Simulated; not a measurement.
# Cl on W(100): change of the work function

Aim: the work function of W(100) at several coverages of Cl (hollow site), and the dipole that each adsorbate carries.

Method: plane-wave DFT, PBE, built-in PAW.

### Step 1. The structure

The cell holds 5 atoms: 5 W. Cell: a = 3.160 Å, b = 3.160 Å, c = 24.320 Å, α = 90.0°, β = 90.0°, γ = 90.0°. Vacuum lies along c.

### Step 2. The clean slab

The bare slab comes first, as the zero from which every change is counted. The two lowest layers are held at bulk places and the upper ones relax. The dipole correction removes the false field that a one-sided slab makes across the periodic vacuum, so each face gets a flat vacuum level of its own.

Input file input.yaml:

```yaml
crystal:
  lattice:
    - [3.16, 0.0, 0.0]
    - [0.0, 3.16, 0.0]
    - [0.0, 0.0, 24.32]
  atoms:
    - { symbol: W, position: [0.0, 0.0, 0.3700657895] }
    - { symbol: W, position: [0.5, 0.5, 0.4350328947] }
    - { symbol: W, position: [0.0, 0.0, 0.5] }
    - { symbol: W, position: [0.5, 0.5, 0.5649671053] }
    - { symbol: W, position: [0.0, 0.0, 0.6299342105] }
kpoints:
  mp_grid: { grid: [12, 12, 1] }
hamiltonian:
  xc: pbe
scf:
  occupations: { method: fermi_dirac, width: 0.1 }
  convergence: { dr2_threshold: 1.0e-08 }
efield:
  axis: 3
  dipole_correction: true
  ramp_position: 0.97
  ramp_width: 0.06
relax:
  f_tol: 0.02
  max_steps: 60
  constraints: [{ sites: [0, 1] }]
output:
  write_potential: true
  write_density: true
  volumetric_format: npy
```

Run with:

```sh
> dft run input.yaml --threads 4 --pin off --max-ram 16384MiB --backend cpu --events-out ev --progress --plain --runs-dir out
```

Numbers of over 12 decimals in the logs are rounded to 6 here.

Log:

```text
Engine: dft, aarch64-unknown-linux-gnu
Pseudopotentials: kind: paw
Pseudopotential: W, paw, valence charge 14, recommended cutoff 420 eV (normal), W.paw
Functional definition: PBE
  parameter kappa = 0.804
  parameter beta = 0.066725
  exchange = pbe_x(kappa = kappa, mu = beta*pi^2/3)
  correlation = pbe_c(beta = beta)
Crystal: 5 atoms, lattice volume = 242.850 Å³
Basis set: ecut = 420 eV, 4785 PW (Γ), exchange–correlation on 48×48×360 points (8 copies of the dense FFT grid, shifted against one another)
Bands: 42, of which v1, the nominal top of the filled ones, is band 35 counted from 1 (34 counted from 0)
Symmetry: 8 space group operations
k-points: 28 of 144
Non-local potential: W, projectors of the file, l = 0: 3, l = 1: 2, l = 2: 2, l = 3: 1
PAW form: soft (Blöchl's): semilocal exchange-correlation on the pseudo side does not see the compensation charge
PAW one-centre angular grid: W, 590 points (default); XC on 64 Gauss nodes
Initial density: superposition of atomic densities (neutral atoms: chi_scale 0, normalization atom), corrected by the library's trained network
Initial wavefunctions: pseudopotential atomic-orbital guess
Functional: x = pbe(κ = 0.804, μ = 0.219515), c = pbe(β = 0.066725)
SCF iter   1: F=—  HF=-51918.951096 eV  |F-HF|=—  |Δ(HF+E_count)|=         —  Δρ=5.95e-3  dr2=2.55e-1  ethr=1.77e-3  p=0.000 e·Å  D=6.81e-15 V/Å  ΔV_dip=-0.00 eV  dr2_dipole=1.36e-7  V_vac-E_F(+/−)=4.35/4.35 eV  ⟨swp⟩=8.6  Hψ=5700  notcnv=0
efield: sawtooth ramp at fractional position 0.9700 (set: `efield.ramp_position`, or a place that a band, a saddle search or an elastic batch's reference lends), width 0.0600; the density the first Hamiltonian is built on has a dipole p = 0.000 e·Å; the dipole correction subtracts the counter field D = 6.81e-15 V/Å, which shifts the + side's vacuum level by -0.00 eV against the − side's; the planar-averaged density in the ramp window peaks in size at 1.3e-5 e/Å³
preconditioner: auto → LDOS  [metal: Δε(μ)=0.012 eV  Ē_g=4.218 eV  σ=0.100 eV  W_gap=0.03  n_scr=44 (ndim 8)  ℏωp=13.1 eV  f_vac=0.578  D(μ)=6.08/eV (n_scr^D=36)  β→1.0]
SCF iter   2: F=—  HF=-51918.934199 eV  |F-HF|=—  |Δ(HF+E_count)|=   1.69e-2  Δρ=4.40e-3  dr2=1.09e-1  ethr=3.64e-4  p=0.000 e·Å  D=4.17e-6 V/Å  ΔV_dip=-0.00 eV  dr2_dipole=3.08e-7  V_vac-E_F(+/−)=4.26/4.26 eV  ⟨swp⟩=2.3  Hψ=2028  notcnv=0
SCF iter   3: F=—  HF=-51918.923002 eV  |F-HF|=—  |Δ(HF+E_count)|=   1.12e-2  Δρ=1.09e-3  dr2=7.42e-3  ethr=1.56e-4  p=0.000 e·Å  D=2.29e-6 V/Å  ΔV_dip=-0.00 eV  dr2_dipole=1.82e-8  V_vac-E_F(+/−)=4.26/4.26 eV  ⟨swp⟩=2.0  Hψ=1782  notcnv=0
SCF iter   4: F=—  HF=-51918.923165 eV  |F-HF|=—  |Δ(HF+E_count)|=   1.63e-4  Δρ=3.17e-4  dr2=3.30e-4  ethr=1.06e-5  p=0.000 e·Å  D=1.72e-6 V/Å  ΔV_dip=-0.00 eV  dr2_dipole=1.10e-9  V_vac-E_F(+/−)=4.24/4.24 eV  ⟨swp⟩=2.3  Hψ=1596  notcnv=0
SCF iter   5: F=—  HF=-51918.923261 eV  |F-HF|=—  |Δ(HF+E_count)|=   9.64e-5  Δρ=1.24e-4  dr2=3.15e-5  ethr=4.72e-7  p=0.000 e·Å  D=1.00e-6 V/Å  ΔV_dip=-0.00 eV  dr2_dipole=1.38e-10  V_vac-E_F(+/−)=4.23/4.23 eV  ⟨swp⟩=3.1  Hψ=2006  notcnv=0
SCF iter   6: F=—  HF=-51918.923293 eV  |F-HF|=—  |Δ(HF+E_count)|=   3.16e-5  Δρ=4.17e-5  dr2=4.78e-6  ethr=4.50e-8  p=0.000 e·Å  D=1.96e-7 V/Å  ΔV_dip=-0.00 eV  dr2_dipole=5.97e-16  V_vac-E_F(+/−)=4.23/4.23 eV  ⟨swp⟩=2.6  Hψ=2033  notcnv=0
SCF iter   7: F=—  HF=-51918.923579 eV  |F-HF|=—  |Δ(HF+E_count)|=   2.87e-4  Δρ=1.09e-5  dr2=2.41e-7  ethr=6.83e-9  p=0.000 e·Å  D=5.72e-8 V/Å  ΔV_dip=-0.00 eV  dr2_dipole=9.73e-12  V_vac-E_F(+/−)=4.23/4.23 eV  ⟨swp⟩=3.0  Hψ=2273  notcnv=0
SCF iter   8: F=—  HF=-51918.923580 eV  |F-HF|=—  |Δ(HF+E_count)|=   8.23e-7  Δρ=2.94e-6  dr2=3.54e-8  ethr=3.44e-10  p=-0.000 e·Å  D=-2.19e-9 V/Å  ΔV_dip=0.00 eV  dr2_dipole=1.09e-13  V_vac-E_F(+/−)=4.23/4.23 eV  ⟨swp⟩=3.1  Hψ=2343  notcnv=0
SCF iter   9: F=-51918.923580 eV  HF=-51918.923580 eV  |F-HF|=8.37e-9  |Δ(HF+E_count)|=   5.98e-8  Δρ=8.67e-7  dr2=5.35e-9  ethr=1.43e-11  p=-0.000 e·Å  D=-1.94e-8 V/Å  ΔV_dip=0.00 eV  dr2_dipole=1.47e-12  V_vac-E_F(+/−)=4.23/4.23 eV  ⟨swp⟩=11.4  Hψ=8999  notcnv=0
SCF 1 converged in 9 iterations: F = -51918.923580 eV  dr2 = 5.35e-9
  greatest PAW one-centre occupation: 1.000 electrons in one spin orbital (limit 2), on the W atom at site 0 (counted from 0), in its partial waves of l = 0
relax step   1: F+E_penalty+E_count = -51918.92358024 eV  Δ(F+E_penalty+E_count) = +0.000e0 eV  max|allowed force component| = 1.592e0 eV/Å  Δτ_max = 0.0000 Å  (9 SCF iters, accepted)
Initial density: handed on by an earlier stage of this run
Initial wavefunctions: those handed on with the density
SCF iter   1: F=—  HF=-51918.860680 eV  |F-HF|=—  |Δ(HF+E_count)|=         —  Δρ=1.54e-2  dr2=6.16e0  ethr=3.10e-3  p=-0.000 e·Å  D=-1.58e-7 V/Å  ΔV_dip=0.00 eV  dr2_dipole=1.87e0  V_vac-E_F(+/−)=4.30/4.30 eV  ⟨swp⟩=6.5  Hψ=3751  notcnv=0
efield: sawtooth ramp at fractional position 0.9700 (set: `efield.ramp_position`, or a place that a band, a saddle search or an elastic batch's reference lends), width 0.0600; the density the first Hamiltonian is built on has a dipole p = -0.000 e·Å; the dipole correction subtracts the counter field D = -1.58e-7 V/Å, which shifts the + side's vacuum level by +0.00 eV against the − side's; the planar-averaged density in the ramp window peaks in size at 1.5e-6 e/Å³
preconditioner: auto → LDOS  [metal: Δε(μ)=0.006 eV  Ē_g=4.379 eV  σ=0.100 eV  W_gap=0.01  n_scr=44 (ndim 8)  ℏωp=13.1 eV  f_vac=0.587  D(μ)=5.24/eV (n_scr^D=14)  β→1.0]
SCF iter   2: F=—  HF=-51918.713984 eV  |F-HF|=—  |Δ(HF+E_count)|=   1.47e-1  Δρ=5.16e-3  dr2=4.47e-1  ethr=3.10e-3  p=0.010 e·Å  D=7.11e-3 V/Å  ΔV_dip=-0.17 eV  dr2_dipole=4.53e-2  V_vac-E_F(+/−)=4.02/4.20 eV  ⟨swp⟩=2.5  Hψ=1825  notcnv=0
SCF iter   3: F=—  HF=-51918.691290 eV  |F-HF|=—  |Δ(HF+E_count)|=   2.27e-2  Δρ=2.17e-3  dr2=7.74e-2  ethr=6.38e-4  p=0.001 e·Å  D=9.34e-4 V/Å  ΔV_dip=-0.02 eV  dr2_dipole=4.37e-3  V_vac-E_F(+/−)=4.21/4.23 eV  ⟨swp⟩=2.5  Hψ=1825  notcnv=0
SCF iter   4: F=—  HF=-51918.684666 eV  |F-HF|=—  |Δ(HF+E_count)|=   6.62e-3  Δρ=4.62e-4  dr2=2.96e-3  ethr=1.11e-4  p=0.004 e·Å  D=2.87e-3 V/Å  ΔV_dip=-0.07 eV  dr2_dipole=7.96e-4  V_vac-E_F(+/−)=4.16/4.23 eV  ⟨swp⟩=2.2  Hψ=1741  notcnv=0
SCF iter   5: F=—  HF=-51918.684365 eV  |F-HF|=—  |Δ(HF+E_count)|=   3.01e-4  Δρ=1.49e-4  dr2=1.60e-4  ethr=4.23e-6  p=0.004 e·Å  D=3.15e-3 V/Å  ΔV_dip=-0.08 eV  dr2_dipole=3.00e-6  V_vac-E_F(+/−)=4.15/4.23 eV  ⟨swp⟩=2.4  Hψ=1933  notcnv=0
[...]
SCF iter   6: F=—  HF=-51919.034438 eV  |F-HF|=—  |Δ(HF+E_count)|=   2.45e-6  Δρ=3.86e-5  dr2=9.60e-6  ethr=8.13e-8  p=0.007 e·Å  D=5.01e-3 V/Å  ΔV_dip=-0.12 eV  dr2_dipole=2.38e-6  V_vac-E_F(+/−)=4.13/4.25 eV  ⟨swp⟩=2.0  Hψ=1754  notcnv=0
SCF iter   7: F=—  HF=-51919.034732 eV  |F-HF|=—  |Δ(HF+E_count)|=   2.94e-4  Δρ=1.68e-5  dr2=1.14e-6  ethr=1.37e-8  p=0.006 e·Å  D=4.83e-3 V/Å  ΔV_dip=-0.12 eV  dr2_dipole=2.79e-7  V_vac-E_F(+/−)=4.13/4.25 eV  ⟨swp⟩=2.3  Hψ=1674  notcnv=0
SCF iter   8: F=—  HF=-51919.034732 eV  |F-HF|=—  |Δ(HF+E_count)|=   3.20e-7  Δρ=6.21e-6  dr2=1.03e-7  ethr=1.62e-9  p=0.006 e·Å  D=4.79e-3 V/Å  ΔV_dip=-0.12 eV  dr2_dipole=1.66e-10  V_vac-E_F(+/−)=4.13/4.25 eV  ⟨swp⟩=2.5  Hψ=1992  notcnv=0
SCF iter   9: F=—  HF=-51919.034733 eV  |F-HF|=—  |Δ(HF+E_count)|=   1.32e-7  Δρ=2.55e-6  dr2=3.68e-8  ethr=1.43e-11  p=0.006 e·Å  D=4.77e-3 V/Å  ΔV_dip=-0.12 eV  dr2_dipole=6.24e-10  V_vac-E_F(+/−)=4.13/4.25 eV  ⟨swp⟩=12.2  Hψ=9836  notcnv=0
SCF iter  10: F=-51919.034733 eV  HF=-51919.034733 eV  |F-HF|=8.15e-9  |Δ(HF+E_count)|=   8.21e-9  Δρ=7.82e-7  dr2=2.91e-9  ethr=1.43e-11  p=0.006 e·Å  D=4.77e-3 V/Å  ΔV_dip=-0.12 eV  dr2_dipole=2.47e-11  V_vac-E_F(+/−)=4.13/4.25 eV  ⟨swp⟩=9.2  Hψ=8766  notcnv=0
SCF 3 converged in 10 iterations: F = -51919.034733 eV  dr2 = 2.91e-9
relax step   3: F+E_penalty+E_count = -51919.03473260 eV  Δ(F+E_penalty+E_count) = -1.112e-1 eV  max|allowed force component| = 2.016e-1 eV/Å  Δτ_max = 0.0990 Å  (10 SCF iters, accepted)
SCF iter   1: F=—  HF=-51919.036582 eV  |F-HF|=—  |Δ(HF+E_count)|=         —  Δρ=7.31e-4  dr2=7.74e-3  ethr=3.62e-4  p=0.006 e·Å  D=4.77e-3 V/Å  ΔV_dip=-0.12 eV  dr2_dipole=1.41e-3  V_vac-E_F(+/−)=4.13/4.25 eV  ⟨swp⟩=1.9  Hψ=1723  notcnv=0
efield: sawtooth ramp at fractional position 0.9700 (set: `efield.ramp_position`, or a place that a band, a saddle search or an elastic batch's reference lends), width 0.0600; the density the first Hamiltonian is built on has a dipole p = 0.006 e·Å; the dipole correction subtracts the counter field D = 4.77e-3 V/Å, which shifts the + side's vacuum level by -0.12 eV against the − side's; the planar-averaged density in the ramp window peaks in size at 2.1e-6 e/Å³
preconditioner: auto → LDOS  [metal: Δε(μ)=0.017 eV  Ē_g=4.256 eV  σ=0.100 eV  W_gap=0.04  n_scr=44 (ndim 8)  ℏωp=13.1 eV  f_vac=0.581  D(μ)=6.09/eV (n_scr^D=36)  β→1.0]
SCF iter   2: F=—  HF=-51919.036463 eV  |F-HF|=—  |Δ(HF+E_count)|=   1.19e-4  Δρ=4.41e-4  dr2=2.28e-3  ethr=1.11e-5  p=0.006 e·Å  D=4.44e-3 V/Å  ΔV_dip=-0.11 eV  dr2_dipole=2.62e-5  V_vac-E_F(+/−)=4.14/4.25 eV  ⟨swp⟩=2.0  Hψ=1771  notcnv=0
SCF iter   3: F=—  HF=-51919.036284 eV  |F-HF|=—  |Δ(HF+E_count)|=   1.79e-4  Δρ=1.27e-4  dr2=1.73e-4  ethr=3.26e-6  p=0.006 e·Å  D=4.65e-3 V/Å  ΔV_dip=-0.11 eV  dr2_dipole=2.42e-8  V_vac-E_F(+/−)=4.14/4.25 eV  ⟨swp⟩=2.1  Hψ=1634  notcnv=0
SCF iter   4: F=—  HF=-51919.036259 eV  |F-HF|=—  |Δ(HF+E_count)|=   2.49e-5  Δρ=2.81e-5  dr2=2.75e-6  ethr=2.47e-7  p=0.006 e·Å  D=4.59e-3 V/Å  ΔV_dip=-0.11 eV  dr2_dipole=2.07e-8  V_vac-E_F(+/−)=4.14/4.25 eV  ⟨swp⟩=3.1  Hψ=1945  notcnv=0
SCF iter   5: F=—  HF=-51919.036537 eV  |F-HF|=—  |Δ(HF+E_count)|=   2.78e-4  Δρ=1.20e-5  dr2=5.50e-7  ethr=3.93e-9  p=0.006 e·Å  D=4.56e-3 V/Å  ΔV_dip=-0.11 eV  dr2_dipole=7.15e-9  V_vac-E_F(+/−)=4.14/4.25 eV  ⟨swp⟩=2.9  Hψ=2276  notcnv=0
SCF iter   6: F=—  HF=-51919.036538 eV  |F-HF|=—  |Δ(HF+E_count)|=   4.48e-7  Δρ=5.04e-6  dr2=1.34e-7  ethr=7.85e-10  p=0.006 e·Å  D=4.56e-3 V/Å  ΔV_dip=-0.11 eV  dr2_dipole=2.24e-9  V_vac-E_F(+/−)=4.14/4.25 eV  ⟨swp⟩=2.3  Hψ=1805  notcnv=0
SCF iter   7: F=—  HF=-51919.036538 eV  |F-HF|=—  |Δ(HF+E_count)|=   1.56e-7  Δρ=1.69e-6  dr2=1.86e-8  ethr=1.91e-10  p=0.006 e·Å  D=4.56e-3 V/Å  ΔV_dip=-0.11 eV  dr2_dipole=2.72e-10  V_vac-E_F(+/−)=4.14/4.25 eV  ⟨swp⟩=2.4  Hψ=1669  notcnv=0
SCF iter   8: F=-51919.036538 eV  HF=-51919.036538 eV  |F-HF|=9.17e-10  |Δ(HF+E_count)|=   2.06e-8  Δρ=2.85e-7  dr2=4.76e-10  ethr=1.43e-11  p=0.006 e·Å  D=4.56e-3 V/Å  ΔV_dip=-0.11 eV  dr2_dipole=4.89e-11  V_vac-E_F(+/−)=4.14/4.25 eV  ⟨swp⟩=11.2  Hψ=8810  notcnv=0
SCF 4 converged in 8 iterations: F = -51919.036538 eV  dr2 = 4.76e-10
relax step   4: F+E_penalty+E_count = -51919.03653794 eV  Δ(F+E_penalty+E_count) = -1.805e-3 eV  max|allowed force component| = 1.013e-2 eV/Å  Δτ_max = 0.0132 Å  (8 SCF iters, accepted)
NSCF: frozen V_eff on 28 k-points
the band table was solved once a step of the walk had ended and its energy, with any forces and stress, was formed, with the checks that follow a solve (5706 applications of the Hamiltonian). They found nothing against the state; the energy, forces and stress were not computed again (output.eigenvalues in the input reference)
WARN: The output density's exchange-correlation potential varies sharply where the density is thin. Do not read a vacuum level from v_tot or v_xc, or from such a field of the output density. On a cell that repeats whose density bears no net charge and no dipole along the vacuum's axis use v_es (v_loc + v_h of the components); under efield.dipole_correction with no amplitude use v_es + v_field, which holds any externa [...]
SCF converged after 8 iterations
Free energy (F): -51919.036538 eV
Harris-Foulkes:  -51919.036538 eV  (|F-HF|=9.17e-10)
Internal energy: -51918.841452 eV  (E = F + TS)
E sigma→0 (E₀):  -51918.938995 eV
Entropy (-TS):   -0.195086 eV (-39.017 meV/atom)
Fermi energy:    4.625999 eV
Dipole field:    D = 0.004553 V/Å  (p = 0.006111 e·Å, saw-weighted, corrected)
Work function:   Φ+ = 4.1402 eV   Φ− = 4.2509 eV
Levels:          The Fermi level and band energies are counted from a zero that moves with the ramp; work functions are not
--- Per-component energies (eV) ---
  E_band       = -1645.874117
  E_kinetic    = 2239.392053
  E_local      = -86026.431704  (includes V_loc(G=0)·N_el)
  E_nonlocal   = 8.030762
  E_hartree    = 41971.393780
  E_xc         = -1327.462600
  E_vxc        = -1184.410986  (∫ρ·V_xc dr)
  E_paw        = -42812.968297  (= ΣΔE_a)
  E_vpaw       = -625.239658  (= ΣTr[D̂ρ^β])
  E_aug_tail   = -0.000292  (compensation charges beyond the density's cutoff)
  E_efield     = 0.000014  (sawtooth field / dipole correction)
  E_vefield    = 0.001484  (∫n·V_field dr)
  E_ewald      = 34029.204834
  E_smearing   = -0.195086  (= −TS)
  E_closure    = -0.000000  (closes the sum)
  Σ components = -51919.036538   (vs F -51919.036538, Δ=0.00e0)
--- Forces (eV/Å), atoms counted from 1 ---
  atom   1  W      0.00000000    -0.00000000     1.17619827
  atom   2  W     -0.00000000     0.00000000    -1.16365842
  atom   3  W      0.00000000     0.00000000     0.00643896
  atom   4  W     -0.00000000     0.00000000    -0.00883341
  atom   5  W     -0.00000000     0.00000000    -0.01013391
  max |Σ_I F_I| component: 1.15e-5 eV/Å
--- Band table (eV; the first three rows and the last of 28) ---
  k-point 0: bands = [... 31 lower, 3.9668, 3.9668, 4.2629, 4.3964, 4.5526, 4.7209, 4.7256, 4.7256, ... 3 higher]
  k-point 1: bands = [... 31 lower, 3.9951, 4.0760, 4.0848, 4.3099, 4.4402, 4.6657, 5.2346, 5.2855, ... 3 higher]
  k-point 2: bands = [... 31 lower, 3.8308, 3.8974, 3.9275, 4.0569, 4.7980, 5.0730, 5.4757, 5.6383, ... 3 higher]
  k-point 27: bands = [... 31 lower, 3.6812, 3.6812, 6.3929, 6.3929, 6.4506, 6.5904, 7.0051, 7.0051, ... 3 higher]
--- Relaxed structure (4 steps of the walk, 3 accepted, 0 SCFs on fresh bases) ---
  F+E_penalty+E_count = -51919.03653794 eV   max|allowed force component| = 1.013e-2 eV/Å
  atoms:
    - { symbol: W, position: [0.0, 0.0, 0.3700657895] }
    - { symbol: W, position: [0.500000, 0.500000, 0.435033] }
    - { symbol: W, position: [0, 0, 0.499966] }
    - { symbol: W, position: [0.500000, 0.500000, 0.567590] }
    - { symbol: W, position: [-5.274927382685451e-18, 0, 0.626407] }
```

It took 29 s on 4 threads of Arm Neoverse V1, shared host; peak memory 0.63 GiB; 1.8 min of CPU time.

Relaxation path:

```tsv
step	energy less that of the first step (eV)	largest force component (eV/Å)
1	0.0000	1.5923
2	0.2389	2.9711
3	-0.1112	0.2016
4	-0.1130	0.0101
```

Relaxation step 2 was tried and not accepted.

Forces are held to the 8 operations that the run works with; a distortion that breaks them can't arise in this run.

The atoms that moved most (Å):

```tsv
atom	dx	dy	dz	length
W5	0.000	0.000	-0.086	0.086
W4	0.000	0.000	0.064	0.064
```

Final coordinates:

```xyz
5
Lattice="3.1600 0.0000 0.0000 0.0000 3.1600 0.0000 0.0000 0.0000 24.3200" Properties=species:S:1:pos:R:3
W     0.0000    0.0000    9.0000
W     1.5800    1.5800   10.5800
W     0.0000    0.0000   12.1592
W     1.5800    1.5800   13.8038
W     0.0000    0.0000   15.2342
```

This step gave:

| Property | Result |
| --- | --- |
| energy at zero smearing | -51918.9390 eV |
| work function, upper face | 4.140 eV |
| work function, lower face | 4.251 eV |
| dipole along the normal | 0.006111 e·Å |
| step between the vacuum levels | -0.1107 eV |

Running mean over 1.58 Å of the planar mean; the ramp of the sawtooth is left out. Table of electron's electrostatic potential energy less the Fermi level by z:

```tsv
z (Å)	electron's electrostatic potential energy less the Fermi level (eV)
3.0	4.25
3.5	4.25
4.0	4.25
4.5	4.25
5.0	4.24
5.5	4.22
6.0	4.16
6.5	3.97
7.0	3.41
7.5	1.68
8.0	-2.58
8.5	-8.00
9.0	-11.3
9.5	-12.2
10.0	-12.4
10.5	-12.5
11.0	-12.6
11.5	-12.7
12.0	-12.6
12.5	-12.2
13.0	-12.0
13.5	-12.4
14.0	-13.4
14.5	-13.9
15.0	-13.0
15.5	-10.2
16.0	-5.21
16.5	-0.0115
17.0	2.77
17.5	3.68
18.0	3.99
18.5	4.09
19.0	4.12
19.5	4.13
20.0	4.14
20.5	4.14
21.0	4.14
```

The relaxation took 4 steps and lowered the energy by 0.11 eV; the largest force on the free atoms ends at 0.010 eV/Å.

The work function of the upper face is 4.14 eV.

(Continued in part 2 of 4.)

[Logs are printed without paths, hosts, clocks, repeated set-up lines and the standing remarks that a program may print on its own settings, such as how far it seeks lower states.]

[Hosts, paths, dates, database ids (printed as entryN), source tags and the programs' standing remarks are cut or masked in the printed files.]

[Maps of the electrostatic potential energy from the program leave out the sawtooth potential of an applied field or a dipole correction, so their vacuum need not be flat; planar profiles and work functions include it.]
